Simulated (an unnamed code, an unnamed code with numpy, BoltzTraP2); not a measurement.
## KAgBr2 (invented, alpha-NaFeO2 type): |S| of electrons against n = N_ionised, fitted and tested on a withheld row

System: KAgBr2 (invented, alpha-NaFeO2 type), 1 K, 1 Ag and 2 Br in the cell, space group R-3m. Cell as run: a = 7.367, b = 7.367, c = 7.367 Å, angles 34.0, 34.0, 34.0°, 4 atoms. From the study “KAgBr2 (invented, alpha-NaFeO2 type): polar coupling, polarons and model mobilities”.

Method: DFT PBEsol, scalar-relativistic, plane waves, PAW (unnamed code). Settings shared by all rows: cutoff 420 eV. The relaxation-time mobilities include in-scattering, computed again from the inputs after a first pass without it. The continuum model cannot tell whether a carrier traps itself on a few atoms, as holes do in many halides and oxides. Two models stand side by side: the polaron model dresses the carrier and counts polar modes alone, while the relaxation-time model keeps the bare mass and adds acoustic and impurity scattering, so their mobilities need not agree. Hellwarth's formula also reads low where kT is well under the phonon energy, by about 3kT/2ħω. These are closed-form models on parabolic, isotropic bands, good for trends.

Parabolic valleys; elastic rates added, polar scattering with in-scattering (Rode's ladder).

Results; the value marked ? is withheld:

```csv
n = N_ionised (cm⁻³),|S| of electrons (μV/K)
1.000e15,941
1.000e16,743
1.000e17,?
1.000e18,358
1.000e19,176
1.000e20,52
```

What |S| of electrons should the row at n = N_ionised = 1.000e17 cm⁻³ hold? Fit a suitable law to the other rows.

**Law.** For a non-degenerate semiconductor the Seebeck coefficient moves by (k/e) ln 10 = 198 μV/K for each decade of carriers, a straight line in log10 n. Only rows with |S| over 200 μV/K (a picked bound, near the onset of degeneracy) and past any maximum of |S| are used. In symbols, S = c0 + c1 log10 n, with |S| of electrons in μV/K.

**Fit.** Least squares on 3 rows: the means are 16.3333 for log10 n and 680.667 for the value; the sums about the means are Sxx = 4.66667 and Sxy = -905.667. So c1 = Sxy/Sxx = -194.07 and c0 = 680.667 − c1 × 16.3333 = 3850.5.

```csv
n = N_ionised (cm⁻³),log10 n,computed,fit,computed − fit
1.000e15,15,941,939.5,1.5
1.000e16,16,743,745.4,-2.4
1.000e18,18,358,357.2,0.8
```

The slope is -194 μV/K a decade, 98 % of the non-degenerate 198.

**Prediction.** At n = N_ionised = 1.000e17 cm⁻³, log10 n = 17, so the law predicts 551.3 μV/K. The computed value is 548 μV/K, 3.3 below the prediction (0.6 % of it). The row lies between fitted rows, so this is an interpolation.

Wall times in the study that this comes from, which may hold more runs than are used here (KAgBr2, 4 atoms), all on 2 threads of AMD EPYC 9R45 (Zen 5), shared host:

| program | run | level | k-mesh | cutoff | dense mesh | runs | wall time |
| --- | --- | --- | --- | --- | --- | --- | --- |
| unnamed code | SCF | PBEsol | 6×6×6 | 420 eV | – | 1 | 1.3 s |
| unnamed code | cell relaxation | PBEsol | 6×6×6 | 420 eV | – | 1 | 8.1 s |
| unnamed code | cell relaxation | PBEsol | 9×9×9 | 420 eV | – | 2 | 9.2 to 10 s each |
| unnamed code | SCF | PBEsol | 9×9×9 | 420 eV | – | 1 | 2.9 s |
| unnamed code | SCF, dense-mesh levels and bands, from a saved state | PBEsol | 9×9×9 | 420 eV | 18×18×18 | 1 | 16 s |
| unnamed code | SCF and states at listed k-points, from a saved state | PBEsol | 9×9×9 | 420 eV | – | 1 | 6 s |
| BoltzTraP2 | BoltzTraP2 interpolation and integration | PBEsol | – | – | 18×18×18 | 1 | 11 s |
| unnamed code | relaxation of atoms and states at listed k-points | PBEsol | 6×6×6 | 420 eV | – | 6 | 2.7 to 9.2 s each |
| unnamed code | SCF | PBEsol, spin-orbit | 6×6×6 | 420 eV | – | 1 | 12 s |
| unnamed code | DFPT phonons | PBEsol | 9×9×9 | 420 eV | – | 1 | 3.5 min |

[Launcher and loader lines and one remark on files are left out of these logs.]

[Logs are printed without paths, hosts, clocks, repeated set-up lines and the standing remarks that a program may print on its own settings, such as how far it seeks lower states.]

[Hosts, paths, dates, database ids (printed as entryN), source tags and the programs' standing remarks are cut or masked in the printed files.]
